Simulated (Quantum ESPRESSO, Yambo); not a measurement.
# A GW chain in Yambo: WS2 (2H monolayer), part 3 of 3

Aim: the G0W0 gap of WS2 (2H monolayer) on PBE, step by step.

Quantum ESPRESSO 7.5 and Yambo 5.3.0; PBE and many-body steps on it, plane waves. Known limits of the many-body steps: not at the basis limit; no spin-orbit coupling.

So far. Step 3 (Bands along the symmetry lines): The gap is 1.811 eV, as in the run before at this level. Step 4 (Empty states on the mesh, 6×6×1 mesh, 79 bands): On this mesh the gap is 1.811 eV.

### 6. Screening and self-energy, 6×6×1 mesh, 79 bands, screening to 108.8 eV

Now the one-shot GW correction: screening in the RPA, then the self-energy of the levels asked for.

This step: G0W0 on PBE, plane waves, norm-conserving pseudopotentials.

The input, gw1.in:

```
HF_and_locXC
gw0
dyson
ppa
em1d
rim_cut
rim_w
RandQpts= 3000000
RandGvec= 100 RL
CUTGeo= "slab z"
RandGvecW= 9 RL
EXXRLvcs= 62 Ry
VXCRLvcs= 248 Ry
Chimod= "HARTREE"
% BndsRnXp
 1 | 79 |
%
NGsBlkXp= 8 Ry
% LongDrXp
 1 | 1 | 0 |
%
% GbndRnge
 1 | 79 |
%
DysSolver= "n"
ExtendOut
PPAPntXp= 27.21138 eV
% QPkrange
 7 | 7 | 12 | 15 |
 1 | 1 | 12 | 15 |
%
```

Command:

```bash
> OMP_NUM_THREADS=2 mpirun -n 2 yambo -F gw1.in -J gw1 -C gw1 > gw1.log
```

Output:

```text
 Yambo, version 5.3.0

 [02] CORE Variables Setup
 =========================

  [... cell, symmetries and grids as in the set-up ...]

  [02.05] Energies & Occupations
  ==============================

  [X] === General ===
  [X] Electronic Temperature                        :  0.000000  0.000000 [eV K]
  [X] Bosonic    Temperature                        :  0.000000  0.000000 [eV K]
  [X] Finite Temperature mode                       : no
  [X] El. density                                   :  0.18475E+24 [cm-3]
  [X] Fermi Level                                   :  0.647889 [eV]

  [X] === Gaps and Widths ===
  [X] Conduction Band Min                           :  1.811258 [eV]
  [X] Valence Band Max                              :  0.000000 [eV]
  [X] Filled Bands                                  :  13
  [X] Empty Bands                                   :   14   79
  [X] Direct Gap                                    :  1.811258 [eV]
  [X] Direct Gap localized at k                     :   7
  [X] Indirect Gap                                  :  1.811258 [eV]
  [X] Indirect Gap between kpts                     :   7   7
  [X] Last valence band width                       :  1.187906 [eV]
  [X] 1st conduction band width                     :  1.058886 [eV]

 [03] Transferred momenta grid and indexing
 ==========================================

 IBZ Q-points                                      :   7
 BZ  Q-points                                      :   36

 K/Q-points units:
 rlu = crystal or reduced units; cc = cartesian coordinates; iku = interal k-units

 Q [1]          [rlu]:  0.000000  0.000000  0.000000
 Q [2]          [rlu]: -0.36896E-17  0.16667       0.0000
 Q [3]          [rlu]: -0.73792E-17  0.33333       0.0000
 Q [4]          [rlu]:  0.11069E-16 -0.50000       0.0000
 Q [5]          [rlu]:  0.166667  0.166667  0.000000
 Q [6]          [rlu]:  0.166667  0.333333  0.000000
 Q [7]          [rlu]:  0.333333  0.333333  0.000000

 [04] Coloumb potential Random Integration (RIM)
 ===============================================

 Performing RIM of v_slab

  [04.01] RIM initialization
  ==========================

  * Diagonal components only detected *

  8 x (sBL volume)        :  0.058041 [a.u.]
  sBZ random points       :  3000000
  Points outside the sBZ  :  24000829
  RL volume               :  0.261184 [a.u.]
  Integrated volume       :  0.261175 [a.u.]

  [04.02] RIM integrals
  =====================

  Gamma point sphere radius             :  0.047145 [a.u.]
  Points outside the sphere             :  2398884
  [Int_sBZ(q=0) 1/q^2]*(Vol_sBZ)^(-1/3) =:  7.613394
                                 should be <:  7.795600

  Summary of Coulomb integrals for non-metallic bands |Q|[au] RIM/Bare

  Q [1] 0.100000E-4 0.976627 * Q [2] 0.200783 1.066404
  Q [5] 0.347766 1.040604 * Q [3] 0.401565 1.032663
  Q [6] 0.531221 1.019831 * Q [4] 0.602348 1.015591
  Q [7] 0.695532 1.011635
  Non-periodic chartesian directions : none
  Optical renormalization            :  30.23562 [au]
  Polarizability dimension           : length

 [05] Coloumb potential CutOffslab
 =================================

 Cut directionsZ
 Slab Cutoff:Z
 Symmetry test passed : yes

 [06] Dipoles
 ============

  [06.01] Setup: observables and procedures
  =========================================

  [WARNING] [x,Vnl] slows the Dipoles computation. To neglect it rename the ns.kb_pp file

 [07] Dynamic Dielectric Matrix (PPA)
 ====================================

 [WR./gw1//ndb.pp]---------------------------------------------------------------
  Brillouin Zone Q/K grids (IBZ/BZ)                :    7   36    7   36
  RL vectors                                       :   9989 [WF]
  Coulomb cutoff potential                         : slab z
  Electronic Temperature                           :  0.000000 [K]
  Bosonic    Temperature                           :  0.000000 [K]
  PPA    diel. fun.  energies                      : Perdew, Burke & Ernzerhof(X)+Perdew, Burke & Ernzerhof(C)
  wavefunctions                                    : Perdew, Burke & Ernzerhof(X)+Perdew, Burke & Ernzerhof(C)
  Global Gauge                                     : length
  X matrix size                                    :   383
  X band range                                     :    1   79
  X e/h energy range                               : -1.000000 -1.000000 [eV]
  X Time ordering                                  : R
  X Hxc Kernel                                     : HARTREE
  X Drude frequency                                :  0.000000  0.000000
  X poles                                          :  100.0000 [o/o]
  RL vectors in the sum                            :   9989
  [r,Vnl] included                                 : yes
  Field direction                                  :  0.707107E-5  0.707107E-5   0.00000
  BZ energy Double Grid                            : no
  BZ energy DbGd points                            : 0
  BZ Q point size factor                           : -1.000000
  X Optical Averaged directions                    : none

 [08] Local Exchange-Correlation + Non-Local Fock
 ================================================

 [VXC] Plane waves :   62407
 [EXS] Plane waves :   7845

 QP @ state[ 1 ] K range:  1  1
 QP @ state[ 1 ] b range:  12  15
 QP @ state[ 2 ] K range:   7   7
 QP @ state[ 2 ] b range:  12  15

 [xc] Functional : Perdew, Burke & Ernzerhof(X)+Perdew, Burke & Ernzerhof(C)
 [xc] LIBXC used to calculate xc functional
  PP Number of Atomic Species                      :  2
  NLCC RL compoments                               :   62407
  PP Number of Atomic Species                      :  2
  NLCC RL compoments                               :   62407

 [xc] E_xc :  -12.19832 [Ha]
      E_xc :  -24.39663 [Ry]

  Local XC kind (lXC) : Perdew, Burke & Ernzerhof(X)+Perdew, Burke & Ernzerhof(C)
  Non-Local XC kind (nlXC) : Hartree-Fock

  Corrections @ K [1] :  [eV]
 <12|nlXC|12> = -17.23896 -0.56508E-17 <12|lXC|12> = -15.38888 -0.37763E-15
 <13|nlXC|13> = -15.23868 -0.56950E-17 <13|lXC|13> = -14.44281  0.47204E-16
 <14|nlXC|14> = -10.51608  0.33975E-17 <14|lXC|14> = -15.14438  0.23602E-16
 <15|nlXC|15> = -10.51607  0.21708E-17 <15|lXC|15> = -15.14438  0.52655E-32

  Corrections @ K [7] :  [eV]
 <12|nlXC|12> = -17.29464 -0.20634E-16 <12|lXC|12> = -14.09720 -0.94408E-16
 <13|nlXC|13> = -15.66568 -0.16552E-16 <13|lXC|13> = -15.21955  0.14161E-15
 <14|nlXC|14> = -12.01561 -0.47453E-17 <14|lXC|14> = -16.30511  0.43819E-33
 <15|nlXC|15> = -9.216560  0.13947E-17 <15|lXC|15> = -14.23286  0.10502E-30

  [08.01] Hartree-Fock occupations report
  =======================================

  [Hartree-Fock] === General ===
  [Hartree-Fock] Electronic Temperature             :  0.000000  0.000000 [eV K]
  [Hartree-Fock] Bosonic    Temperature             :  0.000000  0.000000 [eV K]
  [Hartree-Fock] Finite Temperature mode            : no
  [Hartree-Fock] El. density                        :  0.18475E+24 [cm-3]
  [Hartree-Fock] Fermi Level                        :  0.647889 [eV]

  [Hartree-Fock] === Gaps and Widths ===
  [Hartree-Fock] Conduction Band Min                :  2.020747 [eV]
  [Hartree-Fock] Valence Band Max                   : -0.362448 [eV]
  [Hartree-Fock] Filled Bands                       :  13
  [Hartree-Fock] Empty Bands                        :   14   79
  [Hartree-Fock] Direct Gap                         :  2.714865 [eV]
  [Hartree-Fock] Direct Gap localized at k          :  2
  [Hartree-Fock] Indirect Gap                       :  2.383195 [eV]
  [Hartree-Fock] Indirect Gap between kpts          :   2   5
  [Hartree-Fock] Last valence band width            :  0.825458 [eV]
  [Hartree-Fock] 1st conduction band width          :  5.477698 [eV]

 [09] Dyson equation: Newton solver
 ==================================

  [09.01] RIM-W interpolation
  ===========================

  [WARNING] RIM-W works only for 2D semiconductors with slab cutoff
  Found compatible q grid: 2D
  q_min[ 1 ]:  0.16667      0.14890E-11   0.0000     [rlu]
   0.166667  0.083333  0.000000 [iku]
  q_min[ 2 ]:  0.36896E-17  0.16667       0.0000     [rlu]
   0.36896E-17  0.16667       0.0000     [iku]
  G-vectors :   9
  G-vectors loaded:   65
  Number of interpolated frequencies:  2

  Evaluating coefficients q = 0
  Evaluating coefficients q = 0

  [09.02] RIM-W integrals
  =======================

  8 x (sBL volume)        :  0.058041 [a.u.]
  sBZ random points       :  3000000
  Points outside the sBZ  :  24000829
  RL volume               :  0.261184 [a.u.]
  Integrated volume       :  0.261175 [a.u.]

  [09.03] RIM integrals
  =====================

  Comparison between head Wc = W - v averages: < Wc > [au] RIM-W/RIM

   < -Wc [Q = 1] > 0.411952E-1 0.568040E-4 * < -Wc [Q = 2] > 0.005235 0.005019
   < -Wc [Q = 3] > 0.904455E-3 0.886190E-3 * < -Wc [Q = 4] > 0.304671E-3 0.301413E-3
   < -Wc [Q = 5] > 0.001319 0.001286 * < -Wc [Q = 6] > 0.430667E-3 0.425649E-3
   < -Wc [Q = 7] > 0.205276E-3 0.203890E-3

  Comparison between head Wc = W - v averages: < Wc > [au] RIM-W/RIM

   < -Wc [G = 1,G`=0] > 0.411952E-1 0.568040E-4 * < -Wc [G = 2,G`=0] >-0.002896 0.000000
   < -Wc [G = 3,G`=0] >-0.002896 0.000000 * < -Wc [G = 4,G`=0] > 0.516744E-4  0.00000
   < -Wc [G = 5,G`=0] > 0.516744E-4  0.00000 * < -Wc [G = 6,G`=0] > 0.161835E-3  0.00000
   < -Wc [G = 7,G`=0] > 0.161835E-3  0.00000 * < -Wc [G = 8,G`=0] >-0.378421E-4  0.00000
   < -Wc [G = 9,G`=0] >-0.378421E-4  0.00000

 [10] G0W0 (W PPA)
 =================

 [  GW  ] Bands range     :    1   79
 [GW/PPA] G damping       :  0.100000 [eV]

 QP @ state[ 1 ] K range:  1  1
 QP @ state[ 1 ] b range:  12  15
 QP @ state[ 2 ] K range:   7   7
 QP @ state[ 2 ] b range:  12  15

  Sc/G bands                                       :    1   79
  Sc/G damping                                     :  0.100000 ev
  Sc bands terminator                              : no
  Sx RL components                                 :   7845

  QP @ state[ 1 ] K range                          :  1  1
  QP @ state[ 1 ] b range                          :  12  15
  QP @ state[ 2 ] K range                          :   7   7
  QP @ state[ 2 ] b range                          :  12  15
  GF energies kind                                 : Perdew, Burke & Ernzerhof(X)+Perdew, Burke & Ernzerhof(C)
  GF WF`s kind                                     : Perdew, Burke & Ernzerhof(X)+Perdew, Burke & Ernzerhof(C)
  Xs energies kind                                 : Perdew, Burke & Ernzerhof(X)+Perdew, Burke & Ernzerhof(C)
  Xs WF`s kind                                     : Perdew, Burke & Ernzerhof(X)+Perdew, Burke & Ernzerhof(C)

 [14] Game Over & Game summary
```

This step gave:

- G0W0 gap on the points computed: 2.857 eV
- starting gap on the mesh: 1.811 eV
- k of the valence top: 0.3333, 0.3333, 0
- k of the conduction bottom: 0.3333, 0.3333, 0
- least direct G0W0 gap on the computed points: 2.857 eV
- Z at the valence top: 0.7547
- Z at the conduction bottom: 0.7537

The gap on the mesh goes from 1.81 eV to 2.86 eV, a correction of +1.05 eV.

Limits: finite bands, cutoff and mesh; no spin-orbit coupling. v1 is the top filled band, c1 the lowest empty one. The levels before and after the correction (eV, zero at the valence-band top of each column):

|  | conduction bottom | valence top |
| --- | --- | --- |
| Kohn-Sham | 1.81 | 0.00 |
| G0W0 | 2.86 | 0.00 |

|  | level | energy (eV) |
| --- | --- | --- |
| Kohn-Sham | (0.333 0.333 0) v2 | -2.370 |
| Kohn-Sham | (0.333 0.333 0) v1 | 0.000 |
| Kohn-Sham | (0.333 0.333 0) c1 | 1.811 |
| Kohn-Sham | (0.333 0.333 0) c2 | 3.334 |
| G0W0 | (0.333 0.333 0) v2 | -2.950 |
| G0W0 | (0.333 0.333 0) v1 | 0.000 |
| G0W0 | (0.333 0.333 0) c1 | 2.857 |
| G0W0 | (0.333 0.333 0) c2 | 4.292 |

### 7. Where the time went

Times are wall times on the hardware named with each run, good to a factor of about two.

| step | time | memory (GiB) |
| --- | --- | --- |
| ground state | 13 s | 0.39 |
| bands along the symmetry lines | 5.2 s | 0.29 |
| empty states on the mesh | 10 s | 0.47 |

### 8. Results

| Item | Value |
| --- | --- |
| PBE gap | 1.81 eV, direct |
| G0W0 gap on the mesh | 2.86 eV |
| GW settings | 6×6×1 mesh, 79 bands, screening to 108.8 eV, Godby-Needs plasmon pole |
| known limits | not at the basis limit; no spin-orbit coupling |

**Reading.** G0W0 moves the gap on the mesh from 1.81 eV to 2.86 eV (+1.05 eV), with Z of 0.75 and 0.75 at the edges. Only 2 of the mesh's irreducible points were corrected, so a valley elsewhere could overtake. The dearest step here is «screening and self-energy». Against experiment, by G0W0@PBE: the direct gap of 2.86 eV lies +0.62 eV from the measured 2.238 ± 0.003 eV (electronic, 4 K, encapsulated, 2019); the gap of 2.86 eV lies +0.59 eV from the measured 2.27 eV (electronic, 70 K, on fused silica, 2017); the gap of 2.86 eV lies +0.72 eV from the measured 2.14 eV (transport, 240 K, 2014); the direct gap of 2.86 eV lies +0.89 eV from the measured 1.963 eV (exciton, 300 K, 2023); the direct gap of 2.86 eV lies +0.88 eV from the measured 1.98 eV (exciton, 300 K, on SiO2/Si, 2020). An exciton line or allowed optical edge lies below the quasiparticle gap by the binding energy; a forbidden edge can push the onset above it. The computed sheet is free-standing; a substrate or cover screens it further and lowers both gap and binding, while the exciton line moves little. The calculation has static nuclei and no excitons; a measured gap holds zero-point and thermal motion, which mostly lowers it. A miss this large is more than these effects usually give: the weak screening of a free sheet binds excitons tightly, and optical edges lie far under the quasiparticle gap. With atoms this heavy the missing spin-orbit coupling can matter too. Bands and cutoff are finite, so the gap is not at the basis limit. The miss can reach some tenths of an eV and take either sign; the mesh is an error of its own. In the G0W0 run levels were corrected at 2 k points alone, so a gap called «on the mesh» is the least over those, and an edge elsewhere would be missed.

[Paths, hosts, dates, memory and timing lines, banners, echoed tables and standing remarks are left out of the program output.]

[Logs are printed without paths, hosts, clocks, repeated set-up lines and the standing remarks that a program may print on its own settings, such as how far it seeks lower states.]

[Runs of the session that timed out or met a known fault of the program may be left out.]

[Hosts, paths, dates, database ids (printed as entryN), source tags and the programs' standing remarks are cut or masked in the printed files.]
